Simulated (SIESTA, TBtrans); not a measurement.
# Transport through 9 atomic layers of GaAs(001), As-terminated, between Fe(100) leads (relaxed at zero bias, lead layers held), part 3 of 4

A study of how the conductance of 9 atomic layers of GaAs(001), As-terminated, between Fe(100) leads (relaxed at zero bias, lead layers held) changes with the level of theory. The current runs along the third cell vector; the first and last atoms are layers of the leads.

SIESTA 5.4.2 and TBtrans 5.4.2; PBE, numerical atomic orbitals (DZP), PseudoDojo norm-conserving files converted to PSML; other levels are named step by step (the session's first sound run).

So far. Step 3 (One principal layer of the lead): SIESTA lists orbital radii in bohr. The longest on the lead's atoms, 6.58 bohr, is 3.48 Å, so two such orbitals overlap up to 6.96 Å; the nearest atoms of layers two apart are 10.11 Å apart. The projectors of the pseudopotentials let the Hamiltonian reach a little farther than the overlap. Step 4 (The junction at zero bias, case PBE, DZP, periodic): This run is periodic; the leads' self-energies come in only at the next step.

## 5. T(E) at 0 V, case PBE, DZP, periodic

This step: PBE, numerical atomic orbitals (DZP), PseudoDojo norm-conserving files converted to PSML; Hamiltonian of the periodic cell between leads' self-energies (TBtrans 5.4.2).

T(E) comes from the Green function of the saved Hamiltonian with both leads attached, energy by energy.

Contents of TBT.fdf:

```
TS.Voltage 0 eV
TBT.HS DEV.TSHS
%block TBT.k
  12 0 0 0.0
  0 12 0 0.0
  0 0 1 0.0
%endblock TBT.k
%block TBT.Contour.line
  from -1.02 eV to 1.02 eV
  delta 0.04 eV
  method mid-rule
%endblock TBT.Contour.line
TBT.T.Bulk true
TBT.DOS.Gf true
TBT.T.Eig 0
TBT.Elecs.Eta 0.0001 eV
%include DEV.fdf
```

Command:

```bash
> OMP_NUM_THREADS=1 mpirun -n 4 tbtrans TBT.fdf > periodic.tbt0.out
```

The program printed:

```text
[set-up: chosen lines alone; mixer, timer, moment and ruler lines and repeats of a warning are left out throughout]
                           *  WELCOME TO TBtrans  *
reinit: Reading from file TBT.fdf
reinit: System Label: DEV
tbt: Number of transport k-points = 74
tbt: Electronic temperature (reference)             =  300.0000 K
tbt: No applied bias
tbt:           >> Electrodes <<
tbt: >> Left
tbt:   Chemical shift                               =    0.000000 eV
tbt:   Electronic temperature                       =  300.000000 K
tbt:   Electrode self-energy imaginary Eta          =  0.1000E-03 eV
tbt: >> Right
tbt:   Chemical shift                               =    0.000000 eV
tbt:   Electronic temperature                       =  300.000000 K
tbt:   Electrode self-energy imaginary Eta          =  0.1000E-03 eV
ts:              >> TBtrans contour <<
 Left principal cell is perfect!
 Right principal cell is perfect!
Region (19): [A]-device
  [ 13 -- 31 ]
  [ 1 -- 12 ]
  [ 13 -- 18 ]
  [ 32 -- 43 ]
  [ 24 -- 31 ]
Region (4): [TRI] device region
tbt: [memory] sum of electrode and sparse: 21.927 MB
tbt: Estimated file size of DEV.TBT_UP.nc: 11.687 MB
[...]
Currents (ensure entire Fermi function window):
Left -> Right, V [V] / I [A]:  0.00000     V /  0.00000     A
Left -> Right, V [V] / P [W]:  0.00000     V /  0.00000     W
[...]
tbt: Estimated file size of DEV.TBT_DN.nc: 11.687 MB
[...]
Currents (ensure entire Fermi function window):
Left -> Right, V [V] / I [A]:  0.00000     V /  0.00000     A
Left -> Right, V [V] / P [W]:  0.00000     V /  0.00000     W
```

The job ended after 32 min (4 MPI ranks of Arm Neoverse V2, shared host; peak memory 0.35 GiB).

This step gave:

```yaml
transmission_of_spin_up: 0.1260
transmission_of_spin_down: 0.05950
open_channels_spin_up: 4.037
open_channels_spin_down: 1.735
conductance: 0.09851 G₀
conductance_per_area: 4.77e13 S/m²
```

Each spin. The transmission by energy, zero at the Fermi level:

```csv
energy (eV),up,down
-1.000,0.0738,0.00758
-0.960,0.0844,0.00629
-0.920,0.133,0.00639
-0.880,0.103,0.00635
-0.840,0.103,0.00848
-0.800,0.110,0.00577
-0.720,0.116,0.00590
-0.680,0.119,0.00700
-0.640,0.123,0.00873
-0.560,0.119,0.0151
-0.520,0.116,0.0170
-0.440,0.117,0.0208
-0.400,0.128,0.0229
-0.360,0.132,0.0254
-0.280,0.140,0.0436
-0.240,0.135,0.0504
-0.200,0.129,0.0567
-0.120,0.121,0.0878
-0.080,0.125,0.120
-0.040,0.124,0.0493
0.000,0.126,0.0595
0.040,0.132,0.0635
0.080,0.129,0.137
0.120,0.127,0.131
0.200,0.146,0.134
0.240,0.158,0.117
0.280,0.146,0.112
0.360,0.151,0.0967
0.400,0.156,0.0569
0.440,0.162,0.0766
0.520,0.177,0.0552
0.560,0.195,0.0535
0.640,0.215,0.0499
0.680,0.239,0.0525
0.720,0.237,0.0346
0.800,0.254,0.0356
0.840,0.270,0.0674
0.880,0.279,0.0592
0.960,0.308,0.0775
1.000,0.325,0.129
```

At the mean Fermi level; k in fractions of b1, b2. Transmission by k, spin up, the first 40 of 74 rows:

```
      k1       k2    weight         t
 -0.4167        0   0.01389    0.4671
 -0.3333        0   0.01389    0.4537
   -0.25        0   0.01389    0.2598
 -0.1667        0   0.01389   0.04166
-0.08333        0   0.01389    0.8487
       0        0  0.006944     1.016
     0.5        0  0.006944    0.3825
 -0.4167  0.08333   0.01389    0.1314
 -0.3333  0.08333   0.01389    0.1948
   -0.25  0.08333   0.01389    0.1472
 -0.1667  0.08333   0.01389   0.05935
-0.08333  0.08333   0.01389    0.6733
       0  0.08333   0.01389    0.8478
 0.08333  0.08333   0.01389    0.6733
  0.1667  0.08333   0.01389   0.05935
    0.25  0.08333   0.01389    0.1472
  0.3333  0.08333   0.01389    0.1948
  0.4167  0.08333   0.01389    0.1314
     0.5  0.08333   0.01389    0.1019
 -0.4167   0.1667   0.01389  0.003456
 -0.3333   0.1667   0.01389   0.01091
   -0.25   0.1667   0.01389   0.02768
 -0.1667   0.1667   0.01389   0.05723
-0.08333   0.1667   0.01389   0.06042
       0   0.1667   0.01389   0.04036
 0.08333   0.1667   0.01389   0.06042
  0.1667   0.1667   0.01389   0.05723
    0.25   0.1667   0.01389   0.02768
  0.3333   0.1667   0.01389   0.01091
  0.4167   0.1667   0.01389  0.003456
     0.5   0.1667   0.01389   8.90e-4
 -0.4167     0.25   0.01389  0.003457
 -0.3333     0.25   0.01389   0.00264
   -0.25     0.25   0.01389  0.001879
 -0.1667     0.25   0.01389   0.02863
-0.08333     0.25   0.01389    0.1437
       0     0.25   0.01389    0.2529
 0.08333     0.25   0.01389    0.1437
  0.1667     0.25   0.01389   0.02863
    0.25     0.25   0.01389  0.001879
```

Mulliken DOS an atom, spin up over height of the atomic layer and energy from the Fermi level.

Values in states/eV, 22 rows by 14 columns, each cell a mean:
```
0.14 0.11 0.12 0.14 0.09 0.08 0.08 0.08 0.09 0.14 0.12 0.11 0.14 0.15
0.15 0.12 0.12 0.13 0.08 0.07 0.07 0.07 0.08 0.13 0.12 0.12 0.14 0.16
0.16 0.14 0.16 0.13 0.08 0.06 0.06 0.06 0.08 0.13 0.16 0.14 0.15 0.16
0.18 0.17 0.20 0.13 0.08 0.06 0.06 0.06 0.08 0.12 0.15 0.16 0.17 0.17
0.16 0.14 0.12 0.11 0.07 0.05 0.05 0.05 0.07 0.13 0.18 0.17 0.17 0.17
0.16 0.13 0.11 0.10 0.06 0.05 0.04 0.05 0.07 0.11 0.14 0.16 0.17 0.18
0.16 0.14 0.10 0.10 0.06 0.04 0.04 0.04 0.06 0.10 0.11 0.15 0.16 0.18
0.20 0.20 0.17 0.11 0.06 0.04 0.04 0.04 0.06 0.11 0.16 0.19 0.19 0.21
0.27 0.27 0.24 0.13 0.06 0.04 0.04 0.04 0.06 0.13 0.25 0.28 0.25 0.30
0.30 0.21 0.15 0.11 0.06 0.04 0.03 0.04 0.06 0.11 0.16 0.22 0.28 0.38
0.42 0.23 0.14 0.11 0.06 0.04 0.03 0.04 0.06 0.11 0.14 0.23 0.37 0.56
0.54 0.28 0.15 0.11 0.06 0.04 0.03 0.04 0.06 0.11 0.15 0.28 0.48 0.70
0.67 0.35 0.18 0.12 0.06 0.04 0.04 0.04 0.06 0.12 0.18 0.36 0.61 0.81
0.73 0.39 0.18 0.12 0.06 0.04 0.04 0.04 0.06 0.12 0.18 0.39 0.67 0.80
0.81 0.43 0.17 0.12 0.06 0.04 0.04 0.04 0.06 0.12 0.17 0.44 0.76 0.82
0.86 0.47 0.17 0.12 0.06 0.04 0.04 0.04 0.06 0.12 0.17 0.48 0.83 0.85
0.89 0.51 0.17 0.12 0.06 0.04 0.04 0.04 0.06 0.12 0.16 0.53 0.88 0.80
0.93 0.56 0.17 0.12 0.06 0.04 0.04 0.04 0.06 0.12 0.17 0.58 0.93 0.82
1.07 0.63 0.17 0.12 0.07 0.04 0.04 0.04 0.06 0.12 0.17 0.64 1.04 0.89
1.15 0.68 0.17 0.13 0.07 0.04 0.05 0.04 0.07 0.13 0.17 0.69 1.11 1.00
1.66 0.83 0.18 0.15 0.08 0.04 0.05 0.04 0.08 0.14 0.17 0.80 1.48 1.49
2.10 1.09 0.17 0.13 0.08 0.04 0.05 0.04 0.07 0.12 0.16 1.01 1.88 2.39
```
Columns: height of the atomic layer (Å) from 9.19 to 28.4 (not evenly spaced); rows upwards: energy from the Fermi level (eV) from -1 to 1.

At the mean Fermi level; k in fractions of b1, b2. Transmission by k, spin down, the first 40 of 74 rows:

| k1 | k2 | weight | t |
| --- | --- | --- | --- |
| -0.4167 | 0 | 0.01389 | 0.08937 |
| -0.3333 | 0 | 0.01389 | 0.1136 |
| -0.25 | 0 | 0.01389 | 0.01615 |
| -0.1667 | 0 | 0.01389 | 0.03638 |
| -0.08333 | 0 | 0.01389 | 0.1803 |
| 0 | 0 | 0.006944 | 0.00271 |
| 0.5 | 0 | 0.006944 | 0.2302 |
| -0.4167 | 0.08333 | 0.01389 | 0.05748 |
| -0.3333 | 0.08333 | 0.01389 | 0.001565 |
| -0.25 | 0.08333 | 0.01389 | 0.003138 |
| -0.1667 | 0.08333 | 0.01389 | 0.005514 |
| -0.08333 | 0.08333 | 0.01389 | 0.5502 |
| 0 | 0.08333 | 0.01389 | 0.1926 |
| 0.08333 | 0.08333 | 0.01389 | 0.5502 |
| 0.1667 | 0.08333 | 0.01389 | 0.005514 |
| 0.25 | 0.08333 | 0.01389 | 0.003138 |
| 0.3333 | 0.08333 | 0.01389 | 0.001565 |
| 0.4167 | 0.08333 | 0.01389 | 0.05748 |
| 0.5 | 0.08333 | 0.01389 | 0.1394 |
| -0.4167 | 0.1667 | 0.01389 | 3.78e-5 |
| -0.3333 | 0.1667 | 0.01389 | 0.02213 |
| -0.25 | 0.1667 | 0.01389 | 0.004627 |
| -0.1667 | 0.1667 | 0.01389 | 4.83e-4 |
| -0.08333 | 0.1667 | 0.01389 | 0.005266 |
| 0 | 0.1667 | 0.01389 | 0.03405 |
| 0.08333 | 0.1667 | 0.01389 | 0.005266 |
| 0.1667 | 0.1667 | 0.01389 | 4.83e-4 |
| 0.25 | 0.1667 | 0.01389 | 0.004627 |
| 0.3333 | 0.1667 | 0.01389 | 0.02213 |
| 0.4167 | 0.1667 | 0.01389 | 3.78e-5 |
| 0.5 | 0.1667 | 0.01389 | 0.2739 |
| -0.4167 | 0.25 | 0.01389 | 0.001119 |
| -0.3333 | 0.25 | 0.01389 | 9.60e-4 |
| -0.25 | 0.25 | 0.01389 | 0.01008 |
| -0.1667 | 0.25 | 0.01389 | 0.004627 |
| -0.08333 | 0.25 | 0.01389 | 0.003085 |
| 0 | 0.25 | 0.01389 | 0.02387 |
| 0.08333 | 0.25 | 0.01389 | 0.003085 |
| 0.1667 | 0.25 | 0.01389 | 0.004627 |
| 0.25 | 0.25 | 0.01389 | 0.01008 |

Mulliken DOS an atom, spin down over height of the atomic layer and energy from the Fermi level.

Ten even steps from '_' (0.01 states/eV) to '@' (2.18 states/eV), each cell a mean:
```
::--__________________--::::
::--__________________--..::
..::__________________::....
__::__________________::__..
..**..________________--....
__::__________________++....
__--__________________--__..
..@@..________________--____
..%%..________________==__..
..++..____________....%%....
::@@....__________....%%::..
::##....__________....%%::..
::==__________________++::..
::::__________________::::..
::::__________________::::::
::::__________________::::::
::--__________________------
----__________________----==
----__________________----==
==--__________________--==++
==--__________________--==++
==--__________________--==++
```
Columns: height of the atomic layer (Å) from 9.19 to 28.4 (not evenly spaced); rows upwards: energy from the Fermi level (eV) from -1 to 1.

Each spin. The open channels of the lead by energy, zero at the Fermi level:

```
energy (eV)    up  down
     -1.000  5.36  4.30
     -0.960  5.45  4.46
     -0.880  5.33  5.26
     -0.840  5.25  5.15
     -0.800  5.14  5.37
     -0.720  4.79  5.26
     -0.680  4.73  5.29
     -0.640  4.62  4.96
     -0.560  4.70  4.62
     -0.520  4.62  4.15
     -0.440  4.48  4.02
     -0.400  4.62  3.68
     -0.360  4.62  3.49
     -0.280  4.37  2.77
     -0.240  4.23  2.40
     -0.200  4.18  2.15
     -0.120  4.20  1.93
     -0.080  4.48  1.85
     -0.040  4.15  1.73
      0.000  4.04  1.73
      0.040  3.92  1.73
      0.080  3.73  1.68
      0.120  3.10  1.73
      0.200  2.66  1.57
      0.240  2.46  1.57
      0.280  2.27  1.54
      0.360  2.01  1.57
      0.400  1.98  1.73
      0.440  1.98  1.79
      0.520  2.08  1.91
      0.560  2.13  1.97
      0.640  2.13  2.00
      0.680  2.13  2.14
      0.720  2.19  2.19
      0.800  2.19  2.52
      0.840  2.21  2.80
      0.880  2.27  3.16
      0.960  2.27  3.41
      1.000  2.27  3.75
```

Each spin; device region. Table of density of states by energy, zero at the Fermi level; read off at these points; values in states/eV:

```csv
energy (eV),up,down
-1.000,17.2,9.59
-0.960,19.0,9.03
-0.880,12.8,9.71
-0.840,11.6,11.0
-0.800,10.2,9.98
-0.720,10.4,8.91
-0.680,8.60,9.28
-0.640,8.50,8.70
-0.560,8.35,7.85
-0.520,8.00,7.17
-0.440,7.91,6.51
-0.400,7.77,6.50
-0.360,7.48,6.23
-0.280,7.07,6.59
-0.240,6.83,5.15
-0.200,6.58,6.05
-0.120,6.10,9.16
-0.080,5.77,9.32
-0.040,5.14,14.2
0.000,4.80,9.65
0.040,4.43,10.4
0.080,3.91,16.3
0.120,3.53,12.0
0.200,3.58,5.71
0.240,3.90,7.01
0.280,3.75,17.9
0.360,2.28,6.66
0.400,2.14,4.52
0.440,2.30,4.13
0.520,2.11,3.89
0.560,3.27,4.58
0.640,2.22,3.40
0.680,3.06,3.62
0.720,2.30,4.56
0.800,2.29,4.51
0.840,2.23,7.06
0.880,2.22,6.30
0.960,2.23,7.07
1.000,2.27,7.87
```

The conductance is 0.0985 G0. By hand: With G0 = 2e²/h = 77.48 µS, G = 0.0985 × 77.48 µS = 7.63 µS, a resistance of 131 kΩ a cell. Per area that is a resistance of 0.0210 Ω µm².

## 6. The junction at zero bias, case basis SZP

This step: PBE, numerical atomic orbitals (SZP), PseudoDojo norm-conserving files converted to PSML; periodic run of the junction (SIESTA 5.4.2).

Changed here: basis SZP. A smaller basis is cheaper as a rule and a larger one more complete; the conductance shows what that is worth. The electrode was run again at this level first.

Contents of DEV.fdf:

```
SystemLabel DEV
NumberOfAtoms 43
NumberOfSpecies 3
%block ChemicalSpeciesLabel
  1 26 Fe
  2 33 As
  3 31 Ga
%endblock ChemicalSpeciesLabel
LatticeConstant 1.0 Ang
%block LatticeVectors
  4.002224 0.000000 0.000000
  0.000000 4.002224 0.000000
  0.000000 0.000000 37.590556
%endblock LatticeVectors
AtomicCoordinatesFormat Ang
%block AtomicCoordinatesAndAtomicSpecies
  0.000000 0.000000 0.707500 1
  2.001112 2.001112 0.707500 1
  2.001112 0.000000 2.122500 1
  0.000000 2.001112 2.122500 1
  0.000000 0.000000 3.537500 1
  2.001112 2.001112 3.537500 1
  2.001112 0.000000 4.952500 1
  0.000000 2.001112 4.952500 1
  0.000000 0.000000 6.367500 1
  2.001112 2.001112 6.367500 1
  2.001112 0.000000 7.782500 1
  0.000000 2.001112 7.782500 1
  0.000000 0.000000 9.190202 1
  2.001112 2.001112 9.193229 1
  2.001112 0.000000 10.591486 1
  -0.000000 2.001112 10.650423 1
  -0.000000 -0.000000 12.103911 2
  2.001112 -0.000000 13.744957 3
  2.001112 2.001112 15.181473 2
  0.000000 2.001112 16.645502 3
  0.000000 0.000000 18.087109 2
  2.001112 -0.000000 19.529353 3
  2.001112 2.001112 20.993646 2
  -0.000000 2.001112 22.429507 3
  0.000000 -0.000000 24.070881 2
  2.001112 -0.000000 25.523744 1
  -0.000000 2.001112 25.587549 1
  0.000000 0.000000 26.986233 1
  2.001112 2.001112 26.983253 1
  2.001112 0.000000 28.398879 1
  -0.000000 2.001112 28.404303 1
  0.000000 0.000000 29.808056 1
  2.001112 2.001112 29.808056 1
  2.001112 0.000000 31.223056 1
  0.000000 2.001112 31.223056 1
  0.000000 0.000000 32.638056 1
  2.001112 2.001112 32.638056 1
  2.001112 0.000000 34.053056 1
  0.000000 2.001112 34.053056 1
  0.000000 0.000000 35.468056 1
  2.001112 2.001112 35.468056 1
  2.001112 0.000000 36.883056 1
  0.000000 2.001112 36.883056 1
%endblock AtomicCoordinatesAndAtomicSpecies
%block DM.InitSpin
  1 2.50
  2 2.50
  3 2.50
  4 2.50
  5 2.50
  6 2.50
  7 2.50
  8 2.50
  9 2.50
  10 2.50
  11 2.50
  12 2.50
  13 2.50
  14 2.50
  15 2.50
  16 2.50
  26 2.50
  27 2.50
  28 2.50
  29 2.50
  30 2.50
  31 2.50
  32 2.50
  33 2.50
  34 2.50
  35 2.50
  36 2.50
  37 2.50
  38 2.50
  39 2.50
  40 2.50
  41 2.50
  42 2.50
  43 2.50
%endblock DM.InitSpin
XC.Functional GGA
XC.Authors PBE
PAO.BasisSize SZP
PAO.EnergyShift 0.01 Ry
PAO.SplitNorm 0.15
Mesh.Cutoff 300 Ry
ElectronicTemperature 300 K
Spin polarized
MaxSCFIterations 200
SCF.MustConverge true
SCF.DM.Tolerance 0.0001
SCF.H.Tolerance 0.001 eV
SCF.Mixer.Method Pulay
SCF.Mixer.Weight 0.05
SCF.Mixer.History 10
WriteMullikenPop 1
%block kgrid.MonkhorstPack
  6 0 0 0.0
  0 6 0 0.0
  0 0 2 0.0
%endblock kgrid.MonkhorstPack
%block TS.Elecs
  Left
  Right
%endblock TS.Elecs
%block TS.Elec.Left
  HS ELEC.TSHS
  DM-init bulk
  chemical-potential Left
  semi-inf-direction -A3
  electrode-position 1
  bulk true
  Eta 0.0001 eV
  Out-of-core true
  tbt.Out-of-core false
%endblock TS.Elec.Left
%block TS.Elec.Right
  HS ELEC.TSHS
  DM-init bulk
  chemical-potential Right
  semi-inf-direction +A3
  electrode-position end -1
  bulk true
  Eta 0.0001 eV
  Out-of-core true
  tbt.Out-of-core false
%endblock TS.Elec.Right
%block TS.ChemPots
  Left
  Right
%endblock TS.ChemPots
%block TS.ChemPot.Left
  mu V/2
  contour.eq
    begin
      C-Left
      T-Left
    end
%endblock TS.ChemPot.Left
%block TS.Contour.C-Left
  part circle
  from -110.0 eV + V/2 to -10 kT + V/2
  points 40
  method g-legendre
%endblock TS.Contour.C-Left
%block TS.Contour.T-Left
  part tail
  from prev to inf
  points 10
  method g-fermi
%endblock TS.Contour.T-Left
%block TS.ChemPot.Right
  mu -V/2
  contour.eq
    begin
      C-Right
      T-Right
    end
%endblock TS.ChemPot.Right
%block TS.Contour.C-Right
  part circle
  from -110.0 eV - V/2 to -10 kT - V/2
  points 40
  method g-legendre
%endblock TS.Contour.C-Right
%block TS.Contour.T-Right
  part tail
  from prev to inf
  points 10
  method g-fermi
%endblock TS.Contour.T-Right
TS.Elecs.Neglect.Principal true
TS.Contours.Eq.Pole 2.5 eV
%block TS.Contours.nEq
  neq
%endblock TS.Contours.nEq
%block TS.Contour.nEq.neq
  part line
  from -|V|/2 - 5 kT to |V|/2 + 5 kT
  delta 0.02 eV
  method mid-rule
%endblock TS.Contour.nEq.neq
Diag.ParallelOverK true
SaveElectrostaticPotential true
DM.UseSaveDM true
SolutionMethod diagon
TS.HS.Save true
```

Command:

```bash
> OMP_NUM_THREADS=1 mpirun -n 4 siesta DEV.fdf > szp.scf0.out
```

The program printed:

```text
[...]
initatomlists: Number of atoms, orbitals, and projectors:     43   568   774
siesta: k-grid: Number of k-points = 46
Attempting to read DM from file... Failed...
InitMesh: MESH = 48 x 48 x 400 = 921600
[...]
iscf     Eharris(eV)        E_KS(eV)     FreeEng(eV)     dDmax    Ef(eV) dHmax(eV)
[...]
scf:   62  -138653.570695  -138653.570697  -138653.661047  0.000043 -3.870415  0.001578
   scf:   63  -138653.570695  -138653.570696  -138653.661047  0.000081 -3.870418  0.001286
   scf:   64  -138653.570694  -138653.570695  -138653.661049  0.000199 -3.870401  0.001177
   scf:   65  -138653.570699  -138653.570697  -138653.661049  0.000046 -3.870401  0.000995
[...]
SCF Convergence by DM+H criterion
max |DM_out - DM_in|         :     0.0000458851
max |H_out - H_in|      (eV) :     0.0009949827
SCF cycle converged after 65 iterations
siesta:         Total = -138653.570697
siesta:         Fermi =      -3.870401
Job completed
```

It took 21 min on 4 MPI ranks; peak memory 1.6 GiB.

Numbers from this step:

```yaml
free_energy: -138653.6610 eV
fermi_energy: -3.870 eV
orbitals: 568
```

[end of part 3 of 4]

[Logs are printed without paths, hosts, clocks, repeated set-up lines and the standing remarks that a program may print on its own settings, such as how far it seeks lower states.]

[Hosts, paths, dates, database ids (printed as entryN), source tags and the programs' standing remarks are cut or masked in the printed files.]

[The hand estimate by Mott's formula is printed only where it lies within 25 % of the full integral.]
